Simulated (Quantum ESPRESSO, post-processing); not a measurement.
# Si/GaAs(110) interfaces, stepped through the in-plane cubic lattice constant, part 3 of 3

What law, if any, do the results for Si/GaAs(110) interfaces follow against the in-plane cubic lattice constant?

Quantum ESPRESSO 7.5; plane-wave DFT, LDA, GBRV ultrasoft pseudopotentials.

So far. Step 19 (Relaxing cell and ions, 5.644 Å):  The last row is no step: it is a fresh SCF in the final cell with a new plane-wave basis, +1 meV from the row before. Step 23 (Variable-cell relaxation, 5.696 Å):  The last row is no step: it is a fresh SCF in the final cell with a new plane-wave basis, -0 meV from the row before.

**24. SCF with pw.x, 5.696 Å**

The input, m7.first.bulk.in:

```
&control
  prefix = 'm7.first.bulk'
  outdir = './out'
  pseudo_dir = './pseudo'
  calculation = 'scf'
  tprnfor = .true.
/
&system
  ibrav = 0
  nat = 4
  ntyp = 1
  ecutwfc = 40
  ecutrho = 200
  occupations = 'smearing'
  smearing = 'fd'
  degauss = 0.002
  nbnd = 12
/
&electrons
  conv_thr = 1e-09
  mixing_beta = 0.4
  electron_maxstep = 120
/
ATOMIC_SPECIES
  Si  28.0850  si_lda_v1.uspp.F.UPF
CELL_PARAMETERS angstrom
  5.69600000000000 0.00000000000000 0.00000000000000
  0.00000000000000 4.02768022600000 0.00000000000000
  0.00000000000000 0.00000000000000 3.73808009200000
ATOMIC_POSITIONS crystal
  Si  0.004308609600 0.000000000000 0.000000000000
  Si  0.245691438200 0.500000000000 0.000000000000
  Si  0.504308567200 0.500000000000 0.500000000000
  Si  0.745691385000 0.000000000000 0.500000000000
K_POINTS automatic
  6 8 8 0 0 0
```

Launch:

```console
$ OMP_NUM_THREADS=1 mpirun -n 4 pw.x -nk 4 -in m7.first.bulk.in > m7.first.bulk.out
```

Run time: 13 s. Hardware: 4 MPI ranks of Arm Neoverse V1, shared host; peak memory 0.34 GiB.

Read from the output:

```
free energy                          : -523.8125 eV
energy at zero smearing              : -523.8123 eV
Fermi energy                         : 5.745 eV
valence top, on the run's zero       : 5.721 eV
conduction bottom, on the run's zero : 5.766 eV
gap by band count                    : 0.04524 eV
```

**25. Relaxing cell and ions, 5.696 Å**

System of this step: GaAs, held at a = 5.696 Å in the (110) plane. The structure is orthorhombic, space group Imm2 (No. 44). The conventional cell has a = 3.980 Å, b = 4.028 Å, c = 5.696 Å, α = 90.00°, β = 90.00°, γ = 90.00°. Nearest to Ga lie 4 As at 2.45 to 2.47 Å. As has 4 Ga at 2.45 to 2.47 Å nearest. Farther neighbours are not listed.

The input, m7.relax.in:

```
&control
  prefix = 'm7.relax'
  outdir = './out'
  pseudo_dir = './pseudo'
  nstep = 70
  forc_conv_thr = 0.0004
  calculation = 'vc-relax'
/
&system
  ibrav = 0
  nat = 4
  ntyp = 2
  ecutwfc = 48
  ecutrho = 240
  occupations = 'smearing'
  smearing = 'fd'
  degauss = 0.002
/
&electrons
  conv_thr = 1e-09
  mixing_beta = 0.4
  electron_maxstep = 120
/
&ions
/
&cell
  cell_dofree = 'z'
  press_conv_thr = 0.4
/
ATOMIC_SPECIES
  Ga  69.7230  ga_lda_v1.4.uspp.F.UPF
  As  74.9216  as_lda_v1.uspp.F.UPF
CELL_PARAMETERS angstrom
  5.69600000000000 0.00000000000000 0.00000000000000
  0.00000000000000 4.02768022563857 0.00000000000000
  0.00000000000000 0.00000000000000 3.97975083095348
ATOMIC_POSITIONS crystal
  Ga  0.000000000000 0.000000000000 0.000000000000
  As  0.250000000000 0.500000000000 0.000000000000
  Ga  0.500000000000 0.500000000000 0.500000000000
  As  0.750000000000 0.000000000000 0.500000000000
K_POINTS automatic
  3 4 4 0 0 0
```

Launch:

```console
$ OMP_NUM_THREADS=1 mpirun -n 4 pw.x -nk 2 -in m7.relax.in > m7.relax.out
```

The job ended after 64 s (4 MPI ranks; peak memory 0.37 GiB).

Step by step:

```csv
step,energy less that of the first step (eV),largest force (eV/Å),volume (Å³)
1,0.0000,0.0785,91.30
2,-0.0013,0.0613,91.15
3,-0.0023,0.0455,90.99
4,-0.0033,0.0210,90.75
5,-0.0036,0.0009,90.53
6,-0.0024,0.0009,90.53
```

```csv
cell as run,before,after,change
a (Å),5.696,5.696,+0.0 %
b (Å),4.028,4.028,+0.0 %
c (Å),3.980,3.946,-0.8 %
volume (Å³/atom),22.83,22.63,-0.8 %
```

The relaxed structure:

```cif
data_structure
_symmetry_space_group_name_H-M 'P 1'
_symmetry_Int_Tables_number 1
_cell_length_a 5.6960
_cell_length_b 4.0277
_cell_length_c 3.9461
_cell_angle_alpha 90.000
_cell_angle_beta 90.000
_cell_angle_gamma 90.000
_cell_volume 90.53
loop_
_atom_site_label
_atom_site_type_symbol
_atom_site_fract_x
_atom_site_fract_y
_atom_site_fract_z
_atom_site_occupancy
Ga1 Ga 0.00139 0.00000 0.00000 1
As2 As 0.24861 0.50000 0.00000 1
Ga3 Ga 0.50139 0.50000 0.50000 1
As4 As 0.74861 0.00000 0.50000 1
```

 The last row is no step: it is a fresh SCF in the final cell with a new plane-wave basis, +1 meV from the row before.

This step gave:

```
free energy             : -12376.3190 eV
energy at zero smearing : -12376.3188 eV
Fermi energy            : 7.150 eV
```

**26. Ground state, 5.696 Å**

The input, m7.bulk.in:

```
&control
  prefix = 'm7.bulk'
  outdir = './out'
  pseudo_dir = './pseudo'
  calculation = 'scf'
  tprnfor = .true.
/
&system
  ibrav = 0
  nat = 4
  ntyp = 2
  ecutwfc = 40
  ecutrho = 200
  occupations = 'smearing'
  smearing = 'fd'
  degauss = 0.002
  nbnd = 28
/
&electrons
  conv_thr = 1e-09
  mixing_beta = 0.4
  electron_maxstep = 120
/
ATOMIC_SPECIES
  Ga  69.7230  ga_lda_v1.4.uspp.F.UPF
  As  74.9216  as_lda_v1.uspp.F.UPF
CELL_PARAMETERS angstrom
  5.69600000000000 0.00000000000000 0.00000000000000
  0.00000000000000 4.02768022600000 0.00000000000000
  0.00000000000000 0.00000000000000 3.94606167900000
ATOMIC_POSITIONS crystal
  Ga  0.001392344400 0.000000000000 0.000000000000
  As  0.248607798600 0.500000000000 0.000000000000
  Ga  0.501392056100 0.500000000000 0.500000000000
  As  0.748607800900 0.000000000000 0.500000000000
K_POINTS automatic
  6 8 8 0 0 0
```

Launch:

```console
$ OMP_NUM_THREADS=1 mpirun -n 4 pw.x -nk 4 -in m7.bulk.in > m7.bulk.out
```

It took 37 s on 4 MPI ranks; peak memory 0.43 GiB.

This step gave:

* free energy: -12376.3865 eV
* Fermi energy: 7.138 eV
* valence top, on the run's zero: 7.052 eV
* conduction bottom, on the run's zero: 7.218 eV
* gap by band count: 0.1665 eV

**27. Self-consistent run, 5.696 Å**

System of this step: Si/GaAs(110) superlattice, 6 + 6 layers, a = 5.696 Å in the plane. The cell holds 24 atoms: 12 Si, 6 Ga and 6 As. Its edges and angles: a = 5.696 Å, b = 4.028 Å, c = 23.052 Å, α = 90.0°, β = 90.0°, γ = 90.0°. The structure's axis is c.

The input, m7.scf.in:

```
&control
  prefix = 'm7.scf'
  outdir = './out'
  pseudo_dir = './pseudo'
  calculation = 'scf'
  tprnfor = .true.
/
&system
  ibrav = 0
  nat = 24
  ntyp = 3
  ecutwfc = 40
  ecutrho = 200
  occupations = 'smearing'
  smearing = 'fd'
  degauss = 0.002
/
&electrons
  conv_thr = 1e-08
  mixing_beta = 0.4
  electron_maxstep = 160
  mixing_mode = 'TF'
  mixing_ndim = 12
/
ATOMIC_SPECIES
  Si  28.0850  si_lda_v1.uspp.F.UPF
  Ga  69.7230  ga_lda_v1.4.uspp.F.UPF
  As  74.9216  as_lda_v1.uspp.F.UPF
CELL_PARAMETERS angstrom
  5.69600000000000 0.00000000000000 0.00000000000000
  0.00000000000000 4.02768022600000 0.00000000000000
  0.00000000000000 0.00000000000000 23.05242531300000
ATOMIC_POSITIONS crystal
  Si  0.004308609600 0.000000000000 0.000000000000
  Si  0.245691438200 0.500000000000 0.000000000000
  Si  0.504308567200 0.500000000000 0.081077805074
  Si  0.745691385000 0.000000000000 0.081077805074
  Si  0.004308609600 0.000000000000 0.162155610147
  Si  0.245691438200 0.500000000000 0.162155610147
  Si  0.504308567200 0.500000000000 0.243233415221
  Si  0.745691385000 0.000000000000 0.243233415221
  Si  0.004308609600 0.000000000000 0.324311220294
  Si  0.245691438200 0.500000000000 0.324311220294
  Si  0.504308567200 0.500000000000 0.405389025368
  Si  0.745691385000 0.000000000000 0.405389025368
  Ga  0.001392344400 0.000000000000 0.486466830441
  As  0.248607798600 0.500000000000 0.486466830441
  Ga  0.501392056100 0.500000000000 0.572055692034
  As  0.748607800900 0.000000000000 0.572055692034
  Ga  0.001392344400 0.000000000000 0.657644553628
  As  0.248607798600 0.500000000000 0.657644553628
  Ga  0.501392056100 0.500000000000 0.743233415221
  As  0.748607800900 0.000000000000 0.743233415221
  Ga  0.001392344400 0.000000000000 0.828822276814
  As  0.248607798600 0.500000000000 0.828822276814
  Ga  0.501392056100 0.500000000000 0.914411138407
  As  0.748607800900 0.000000000000 0.914411138407
K_POINTS automatic
  4 6 1 0 0 0
```

Launch:

```console
$ OMP_NUM_THREADS=1 mpirun -n 4 pw.x -nk 2 -in m7.scf.in > m7.scf.out
```

Run time: 7.6 min. Hardware: 4 MPI ranks; peak memory 1.4 GiB; 30 min of CPU time.

This step gave:

- free energy: -38700.1443 eV
- energy at zero smearing: -38700.1434 eV
- Fermi energy: 6.634 eV

**28. The line-up**

Numbers from this step:

| Property | Result |
| --- | --- |
| mean potential in the stack, first crystal | 1.989 eV |
| valence top over the bulk's mean potential, first crystal | 4.550 eV |
| conduction bottom over the bulk's mean potential, first crystal | 4.596 eV |
| slope of the running mean in the stack, first crystal | -0.002073 eV/Å |
| period along the stack, first crystal | 3.738 Å |
| mean potential in the stack, second crystal | 8.725 eV |
| valence top over the bulk's mean potential, second crystal | -2.437 eV |
| conduction bottom over the bulk's mean potential, second crystal | -2.270 eV |
| slope of the running mean in the stack, second crystal | 0.002509 eV/Å |
| period along the stack, second crystal | 3.946 Å |

**29. The series side by side**

The series in one table:

```csv
the in-plane cubic lattice constant,valence offset (eV),conduction offset (eV),gap of the second crystal on the mesh (eV),period of the second crystal (Å)
5.332 Å,0.2237,0.1042,0.09256,4.137
5.384 Å,0.3005,0.1917,0.2737,4.086
5.436 Å,0.2225,0.2777,0.5055,4.058
5.488 Å,0.07763,0.1914,0.5067,4.032
5.54 Å,-0.05476,0.1137,0.4905,4.007
5.592 Å,-0.1775,0.04897,0.4506,3.985
5.644 Å,-0.2465,-0.03056,0.3443,3.965
5.696 Å,-0.2514,-0.1302,0.1665,3.946
```

**30. By hand**

For the member at 5.696: valence offset = (-2.437 + 8.725) − (4.550 + 1.989) = -0.251 eV, each valence top over its crystal's mean potential plus that mean in the stack.

A least-squares line through the valence offset has a slope of -1.69 eV per unit of the series and misses single members by up to 0.096 eV.

**31. Summary of results**

| Item | Value |
| --- | --- |
| valence offset, at 5.332 Å and at 5.696 Å | 0.22, -0.25 eV |
| conduction offset, at 5.332 Å and at 5.696 Å | 0.10, -0.13 eV |
| gap of the second crystal on the mesh, at 5.332 Å and at 5.696 Å | 0.09, 0.17 eV |
| period of the second crystal, at 5.332 Å and at 5.696 Å | 4.14, 3.95 Å |

In words: The series holds 8 members (LDA, GBRV ultrasoft). From 5.332 Å to 5.696 Å the valence offset goes from 0.22 to -0.25 eV by way of 0.30 at 5.384 Å. From 5.332 Å to 5.696 Å the conduction offset goes from 0.10 to -0.13 eV by way of 0.28 at 5.436 Å. From 5.332 Å to 5.696 Å the gap of the second crystal on the mesh goes from 0.09 to 0.17 eV by way of 0.51 at 5.488 Å. From 5.332 Å to 5.696 Å the period of the second crystal falls from 4.14 to 3.95 Å. Interfaces are abrupt and unrelaxed; gaps of this level are too small; no spin-orbit coupling; edges are those of the mesh; strain splits the edges.

[Logs are printed without paths, hosts, clocks, repeated set-up lines and the standing remarks that a program may print on its own settings, such as how far it seeks lower states.]

[Hosts, paths, dates, database ids (printed as entryN), source tags and the programs' standing remarks are cut or masked in the printed files.]

[Maps of the electrostatic potential energy from the unnamed code leave out the sawtooth potential of an applied field or a dipole correction, so their vacuum need not be flat; planar profiles and work functions include it.]
